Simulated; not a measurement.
# Br on Mg(0001), hcp start, 2x2 cell: work function, bands and core levels

Aim: how the adsorbate changes the work function, the valence spectrum and the core levels in Br on Mg(0001), hcp start, 2x2 cell.

Main program and level: unnamed code; DFT, PBE, plane-wave PAW, default files, scalar-relativistic.

Most raw output is cut from this account.

## Step 1: Starting point

The cell holds 4 atoms: 4 Mg. Its edges and angles: a = 3.190 Å, b = 3.190 Å, c = 22.785 Å, α = 90.0°, β = 90.0°, γ = 60.0°. It derives from Mg. Vacuum lies along c.

## Step 2: The clean face

The clean face is the reference for what the added atoms change.

File input.yaml:

```yaml
crystal:
  lattice:
    - [3.19, 0.0, 0.0]
    - [1.595, 2.7626210381, 0.0]
    - [0.0, 0.0, 22.785]
  atoms:
    - { symbol: Mg, position: [0.0, 0.0, 0.670836076] }
    - { symbol: Mg, position: [0.666666667, 0.666666667, 0.556945359] }
    - { symbol: Mg, position: [0.0, 0.0, 0.443054641] }
    - { symbol: Mg, position: [0.666666667, 0.666666667, 0.329163924] }
kpoints:
  mp_grid: { grid: [18, 18, 1] }
scf:
  occupations: { method: fermi_dirac, width: 0.05 }
  n_extra_bands: 12
hamiltonian:
  xc: pbe
  pseudopotentials: { kind: paw }
output:
  forces: true
  write_potential: true
  volumetric_format: []
  dos:
    projected: true
    de: 0.05
    e_range: [-30, 12]
    method: { smearing: { sigma: 0.1, scheme: gaussian } }
efield:
  axis: 3
  dipole_correction: true
relax:
  f_tol: 0.03
  max_steps: 50
  constraints: [{ sites: [2, 3] }]
```

On the command line:

```sh
$ dft run input.yaml --threads 8 --pin off --max-ram 20480MiB --backend cpu --events-out ev --progress --plain --runs-dir out
```

Run time: 3.5 s. Hardware: 8 threads of Arm Neoverse V2, shared host; peak memory 0.69 GiB.

Relaxation path:

```
step  energy less that of the first step (eV)  largest force component (eV/Å)
   1                                   0.0000                          0.0497
   2                                  -0.0009                          0.0137
```

Forces are held to the 6 operations that the run works with; a distortion that breaks them can't arise in this run.

The atoms that moved most (Å):

```
atom     dx     dy     dz  length
 Mg1  0.000  0.000  0.030   0.030
```

Final coordinates:

```cif
data_structure
_symmetry_space_group_name_H-M 'P 1'
_symmetry_Int_Tables_number 1
_cell_length_a 3.1900
_cell_length_b 3.1900
_cell_length_c 22.7850
_cell_angle_alpha 90.000
_cell_angle_beta 90.000
_cell_angle_gamma 60.000
_cell_volume 200.80
loop_
_atom_site_label
_atom_site_type_symbol
_atom_site_fract_x
_atom_site_fract_y
_atom_site_fract_z
_atom_site_occupancy
Mg1 Mg 0.00000 0.00000 0.67215 1
Mg2 Mg 0.66667 0.66667 0.55709 1
Mg3 Mg 0.00000 0.00000 0.44305 1
Mg4 Mg 0.66667 0.66667 0.32916 1
```

This step gave:

| Property | Result |
| --- | --- |
| free energy | -7694.6103 eV |
| energy at zero smearing | -7694.6021 eV |
| smearing term TS | 0.01646 eV |
| Fermi energy | 0.5929 eV |
| symmetry operations | 6 |
| zero of energy | Fermi level |
| share of occupied states in no projected shell | 0.2668 of the occupied states in the window |
| DOS at the Fermi level | 2.031 states/eV/cell |
| work function, upper face | 3.757 eV |
| work function, lower face | 3.760 eV |

This run's widths, added to any smearing of the DOS itself: Gaussian 0.35 eV, Lorentzian 0.1 eV plus 0.05 an eV of depth. The intensity by binding energy, zero at the Fermi level; values in % of the maximum within 13 eV:

```
binding energy (eV)  21.2 eV  40.8 eV  100 eV  1486.7 eV  5414.7 eV
               -1.0     1.65     1.89    1.96       1.61       1.58
               -0.5     3.26     4.04    4.23       3.13       3.03
                0.0     29.2     42.2    45.4       27.1       25.5
                0.5     56.8     78.6    84.2       53.2       50.4
                1.0     77.9     91.2    94.7       75.8       74.1
                1.5     83.4     88.8    89.6       82.4       81.8
                2.0     96.3     96.9    97.2       96.2       96.1
                2.5     88.9     87.6    87.2       89.1       89.3
                3.0     83.4     81.6    80.8       83.6       83.9
                3.5     80.5     77.9    76.9       80.8       81.2
                4.0     75.9     72.9    71.9       76.3       76.7
                4.5     66.0     61.9    61.3       66.7       67.1
                5.0     54.0     49.1    49.1       55.0       55.5
                5.5     47.4     42.6    42.7       48.4       48.9
                6.0     31.4     27.0    27.5       32.4       32.8
                6.5     17.8     14.9    15.3       18.5       18.8
                7.0     5.48     4.73    4.82       5.65       5.72
                7.5     2.45     2.18    2.21       2.51       2.53
                8.0     1.54     1.39    1.40       1.57       1.58
```

From the Fermi level. The planar mean, electrostatic potential by z:

```
z (Å)  planar mean, electrostatic potential (eV)
  0.0                                       3.76
  0.5                                       3.76
  1.0                                       3.76
  1.5                                       3.76
  2.0                                       3.76
  2.5                                       3.76
  3.0                                       3.76
  3.5                                       3.76
  4.0                                       3.75
  4.5                                       3.71
  5.0                                       3.61
  5.5                                       3.31
  6.0                                       2.47
  6.5                                      0.284
  7.0                                      -5.27
  7.5                                      -11.7
  8.0                                      -5.12
  8.5                                      0.186
  9.0                                      0.584
  9.5                                      -3.55
 10.0                                      -11.4
 10.5                                      -6.86
 11.0                                     -0.309
 11.5                                      0.865
 12.0                                      -2.20
 12.5                                      -10.4
 13.0                                      -8.68
 13.5                                      -1.04
 14.0                                      0.994
 14.5                                     -0.962
 15.0                                      -8.52
 15.5                                      -10.6
 16.0                                      -2.49
 16.5                                       1.33
 17.0                                       2.88
 17.5                                       3.46
 18.0                                       3.66
 18.5                                       3.73
 19.0                                       3.75
 19.5                                       3.75
 20.0                                       3.76
 20.5                                       3.76
 21.0                                       3.76
 21.5                                       3.76
 22.0                                       3.76
 22.5                                       3.76
```

Recipe: projected DOS times atomic cross section and asymmetry factor (linear light, 0° from the polarisation), occupied states only, Fermi edge at 300 K, a Lorentzian width of 0.1 eV growing by 0.05 eV per eV of binding energy, and a resolution of 0.35 eV. Each atom is damped by exp[−depth/(λ cos θ)], θ = 45° from the normal, λ from the universal curve. Curves are cut 10 eV under the photon energy, above any shell that the free atom's threshold puts out of reach, or at the lower edge of the window: 8.3 eV at 21.2 eV, 8.3 eV at 40.8 eV, 8.3 eV at 100 eV, 8.3 eV at 1486.7 eV and 8.3 eV at 5414.7 eV. Matrix elements of the solid and inelastic losses aren't modelled, nor non-dipole terms, which matter above 3 keV.

How the area divides among the shells (%):

```
 shell  21.2 eV  40.8 eV  100 eV  1486.7 eV  5414.7 eV
 Mg 3s     96.8     87.5    85.4       98.4       99.7
Mg 3p*      3.2     12.5    14.6        1.6        0.3
```

At the Fermi level the DOS is 2.03 states/eV a cell.

## Step 3: Relaxation

System of this step: Mg16Br. The cell holds 17 atoms: 1 Br and 16 Mg. Cell: a = 6.380 Å, b = 6.380 Å, c = 24.535 Å, α = 90.0°, β = 90.0°, γ = 60.0°. It derives from Mg. How the cell was made: adsorbate; added: Br; site: hcp; coverage 0.25 monolayer; cell: 2x2; on one face. Regions: ad, 1 atom (1 Br); L1, 4 atoms (4 Mg); L2, 4 atoms (4 Mg); L3, 4 atoms (4 Mg); rest, 4 atoms (4 Mg). Vacuum lies along c.

The cut or typed positions aren't at rest, and spectra shift with geometry, so the relaxation comes first. 8 atoms are held to stand for the bulk. A dipole correction cancels the field between unlike faces.

File input.yaml:

```yaml
crystal:
  lattice:
    - [6.38, 0.0, 0.0]
    - [3.19, 5.5252420761, 0.0]
    - [0.0, 0.0, 24.535]
  atoms:
    - { symbol: Br, position: [0.334708267, 0.333333333, 0.694314245] }
    - { symbol: Mg, position: [0.0, 0.0, 0.622987569] }
    - { symbol: Mg, position: [0.5, 0.0, 0.622987569] }
    - { symbol: Mg, position: [0.0, 0.5, 0.622987569] }
    - { symbol: Mg, position: [0.5, 0.5, 0.622987569] }
    - { symbol: Mg, position: [0.833333333, 0.333333333, 0.517220298] }
    - { symbol: Mg, position: [0.333333333, 0.333333333, 0.517220298] }
    - { symbol: Mg, position: [0.833333333, 0.833333333, 0.517220298] }
    - { symbol: Mg, position: [0.333333333, 0.833333333, 0.517220298] }
    - { symbol: Mg, position: [0.0, 0.0, 0.411453026] }
    - { symbol: Mg, position: [0.5, 0.0, 0.411453026] }
    - { symbol: Mg, position: [0.0, 0.5, 0.411453026] }
    - { symbol: Mg, position: [0.5, 0.5, 0.411453026] }
    - { symbol: Mg, position: [0.833333333, 0.333333333, 0.305685755] }
    - { symbol: Mg, position: [0.333333333, 0.333333333, 0.305685755] }
    - { symbol: Mg, position: [0.833333333, 0.833333333, 0.305685755] }
    - { symbol: Mg, position: [0.333333333, 0.833333333, 0.305685755] }
kpoints:
  mp_grid: { grid: [6, 6, 1] }
scf:
  occupations: { method: fermi_dirac, width: 0.05 }
  n_extra_bands: 14
hamiltonian:
  xc: pbe
  pseudopotentials: { kind: paw }
output:
  forces: true
  write_potential: true
  volumetric_format: []
efield:
  axis: 3
  dipole_correction: true
relax:
  f_tol: 0.03
  max_steps: 45
  constraints: [{ sites: [9, 10, 11, 12, 13, 14, 15, 16] }]
```

It took 58 s on 8 threads; peak memory 3.5 GiB.

This run has no spin polarisation although its electron count is odd.

The steps of the relaxation:

```
step  energy less that of the first step (eV)  largest force component (eV/Å)
   1                                   0.0000                          1.5620
   2                                  -0.2036                          0.3504
   3                                  -0.2484                          0.0864
   4                                  -0.2533                          0.0157
```

The atoms that moved most (Å):

```
atom      dx      dy      dz  length
 Br1  -0.007   0.000   0.319   0.319
 Mg5   0.061   0.035   0.096   0.119
 Mg3   0.000  -0.070   0.096   0.119
 Mg4  -0.060   0.035   0.096   0.118
 Mg7   0.000   0.000   0.087   0.087
 Mg2   0.001   0.000  -0.086   0.086
 Mg9   0.009  -0.005  -0.001   0.011
 Mg6   0.000   0.011  -0.001   0.011
```

Numbers from this step:

```
free energy               : -33563.7057 eV
energy at zero smearing   : -33563.6741 eV
smearing term TS          : 0.06328 eV
Fermi energy              : 0.4764 eV
symmetry operations       : 1
work function, upper face : 4.173 eV
work function, lower face : 3.774 eV
```

The relaxation ends 15 meV an atom lower, with a largest force component of 0.016 eV/Å on the free atoms. Between step 2 and this run (17 atoms) the value for the work function, upper face moves from 3.76 eV to 4.17 eV (+11 %).

## Step 4: Bands by layer

The main run: bands along the zone's path, each state's share in the top and middle regions, the DOS and the planar potential. The cell holds 4 small cells, so the bands are unfolded.

File input.yaml:

```yaml
crystal:
  lattice:
    - [6.38, 0.0, 0.0]
    - [3.19, 5.5252420761, 0.0]
    - [0.0, 0.0, 24.535]
  atoms:
    - { symbol: Br, position: [0.3335544412, 0.3333280073, 0.7073042404] }
    - { symbol: Mg, position: [8.53588e-05, -1.8288e-06, 0.6194898885] }
    - { symbol: Mg, position: [0.5064143037, -0.0127056924, 0.6268864744] }
    - { symbol: Mg, position: [-0.0126239842, 0.5063413474, 0.626885665] }
    - { symbol: Mg, position: [0.5064212731, 0.5063570307, 0.6268876968] }
    - { symbol: Mg, position: [0.8324044208, 0.3352379164, 0.5171810462] }
    - { symbol: Mg, position: [0.3333588825, 0.3333331708, 0.5207632844] }
    - { symbol: Mg, position: [0.8324096303, 0.8323849226, 0.5171827903] }
    - { symbol: Mg, position: [0.3352747274, 0.832373649, 0.5171781955] }
    - { symbol: Mg, position: [0.0, 0.0, 0.411453026] }
    - { symbol: Mg, position: [0.5, 0.0, 0.411453026] }
    - { symbol: Mg, position: [0.0, 0.5, 0.411453026] }
    - { symbol: Mg, position: [0.5, 0.5, 0.411453026] }
    - { symbol: Mg, position: [0.833333333, 0.333333333, 0.305685755] }
    - { symbol: Mg, position: [0.333333333, 0.333333333, 0.305685755] }
    - { symbol: Mg, position: [0.833333333, 0.833333333, 0.305685755] }
    - { symbol: Mg, position: [0.333333333, 0.833333333, 0.305685755] }
kpoints:
  mp_grid: { grid: [6, 6, 1] }
scf:
  occupations: { method: fermi_dirac, width: 0.05 }
  n_extra_bands: 24
hamiltonian:
  xc: pbe
  pseudopotentials: { kind: paw }
output:
  forces: true
  write_potential: true
  volumetric_format: []
  dos:
    projected:
      site_lists:
        adsorbate: [0]
        layer_1: [1, 2, 3, 4]
        layer_2: [5, 6, 7, 8]
        layer_3: [9, 10, 11, 12]
        other_layers: [13, 14, 15, 16]
    de: 0.05
    e_range: [-30, 12]
    method: { smearing: { sigma: 0.15, scheme: gaussian } }
  eigenstates:
    kpoints:
      - [0.33333333, -0.33333333, 0.0]
      - [0.25, -0.375, 0.0]
      - [0.16666667, -0.41666667, 0.0]
      - [0.08333333, -0.45833333, 0.0]
      - [0.0, 0.5, 0.0]
      - [-0.08333333, 0.45833333, 0.0]
      # [... 29 more points ...]
      - [0.25, 0.5, 0.0]
      - [0.29166667, -0.41666667, 0.0]
    e_range: [-8.0, 4.0]
    unfold:
      supercell_matrix: [[2, 0, 0], [0, 2, 0], [0, 0, 1]]
      layers:
        axis: 3
        edges: [0.142653, 0.429888, 0.429988, 0.573724, 0.573824, 0.870336]
efield:
  axis: 3
  dipole_correction: true
```

Elapsed: 82 s, on 8 threads; peak memory 5.1 GiB; 11 min of CPU time.

Numbers from this step:

```yaml
fermi_energy: 0.4737 eV
share_of_occupied_states_in_no_projected_shell: 0.2115 of the occupied states in the window
dos_at_the_fermi_level: 8.24 states/eV/cell
```

A(k,E), total over k along the path and E. Zero: Fermi level.

Ten even steps from '0' (0.02 eV⁻¹) to '9' (3.49 eV⁻¹), each cell a mean:
```
325345102222222321333223223643
465574210123332101242232222454
665861121100000012233323445446
437631012211011221024333332334
455311100122222110125441112564
565211210000110000112433345555
984221121000000012112335542259
943112112211111121012332223569
332211200122222211121244456664
122221121011111001211246666521
023221012100000121012136653100
002312101222222210121232110000
001321220011111001212320000000
000132122100000122123210000000
000123311222222211223211100000
011123333222222223343221111111
000012432222222223431000000000
000000233321111233310000000000
000000013333333332000000000000
000000000233333210000000000000
000000000001110000000000000000
000000000000000000000000000000
```
Columns: k along the path (Å⁻¹) from 0 to 3.11; rows upwards: E (eV) from -7.7 to 3.60.

A(k,E), top over k along the path and E. Zero: Fermi level.

Ten even steps from '0' (0.01 eV⁻¹) to '9' (0.89 eV⁻¹), each cell a mean:
```
335455112333334432333223323653
466673311133433211253342222454
665841122111111112223424445456
547531112321112331015434333345
565211100133333210124442222565
564211210011111001122333356655
963221121100000112211335543259
543112112211111221012232223665
332311211122222211121244456543
123221121111111001211236544321
012222012110001121112233322210
111212211222222211132221111111
112232321111211101322210001011
111222123211011123223110011211
332233422333333322333344432223
345676545554445555567777776543
332235654333333335564322222333
111112345422122355421000000111
000000013344444332100000000000
000000000122222210000000000000
000000000000100000000000000000
000000000000000000000000000000
```
Columns: k along the path (Å⁻¹) from 0 to 3.11; rows upwards: E (eV) from -7.7 to 3.60.

A(k,E), middle over k along the path and E. Zero: Fermi level.

Ten even steps from '0' (0.00 eV⁻¹) to '9' (1.59 eV⁻¹), each cell a mean:
```
213224100000000000211111112322
244353100000000000121121111233
543551000000000001122211223334
324521000100000010013212111323
234301000001111000014221111342
245201100000000000111322234333
663110011000000001101223332145
932001001100000110001221111349
331100100011111100010232233464
121110010000100000100133446620
012111001000000011001127763100
002211100111111100011131110000
000211110000000000111220000000
000121111100000011112200000000
000022210111111110112100000000
000002111110000112121000000000
000001211111221111220000000000
000000131100000112200000000000
000000013211111232000000000000
000000000233333310000000000000
000000000001110000000000000000
000000000000000000000000000000
```
Columns: k along the path (Å⁻¹) from 0 to 3.11; rows upwards: E (eV) from -7.7 to 3.60.

A(k,E), bottom over k along the path and E. Zero: Fermi level.

Ten even steps from '0' (0.00 eV⁻¹) to '9' (1.65 eV⁻¹), each cell a mean:
```
324244101221111221232222223643
354463210112222100232132222453
554851121000000012222324445444
337631002211011221014323322323
355311100122222100014331111453
464211100000110000112432234454
973121111000000001111334432259
842112111110001111012232222568
231201200121112111121243456553
122110121001110001211236556410
012111012100000122002135542000
002211101222222210021231100000
000221110011111001211310000000
000132112100000112113200000000
000022211111111111222100000000
000002222111111112231000000000
000000222122222112310000000000
000000023311111232100000000000
000000002233333221000000000000
000000000122222200000000000000
000000000000110000000000000000
000000000000000000000000000000
```
Columns: k along the path (Å⁻¹) from 0 to 3.11; rows upwards: E (eV) from -7.7 to 3.60.

(Continued in part 2 of 3.)

[Logs are printed without paths, hosts, clocks, repeated set-up lines and the standing remarks that a program may print on its own settings, such as how far it seeks lower states.]

[Hosts, paths, dates, database ids (printed as entryN), source tags and the programs' standing remarks are cut or masked in the printed files.]

[Maps of the electrostatic potential energy from the program leave out the sawtooth potential of an applied field or a dipole correction, so their vacuum need not be flat; work functions include it.]
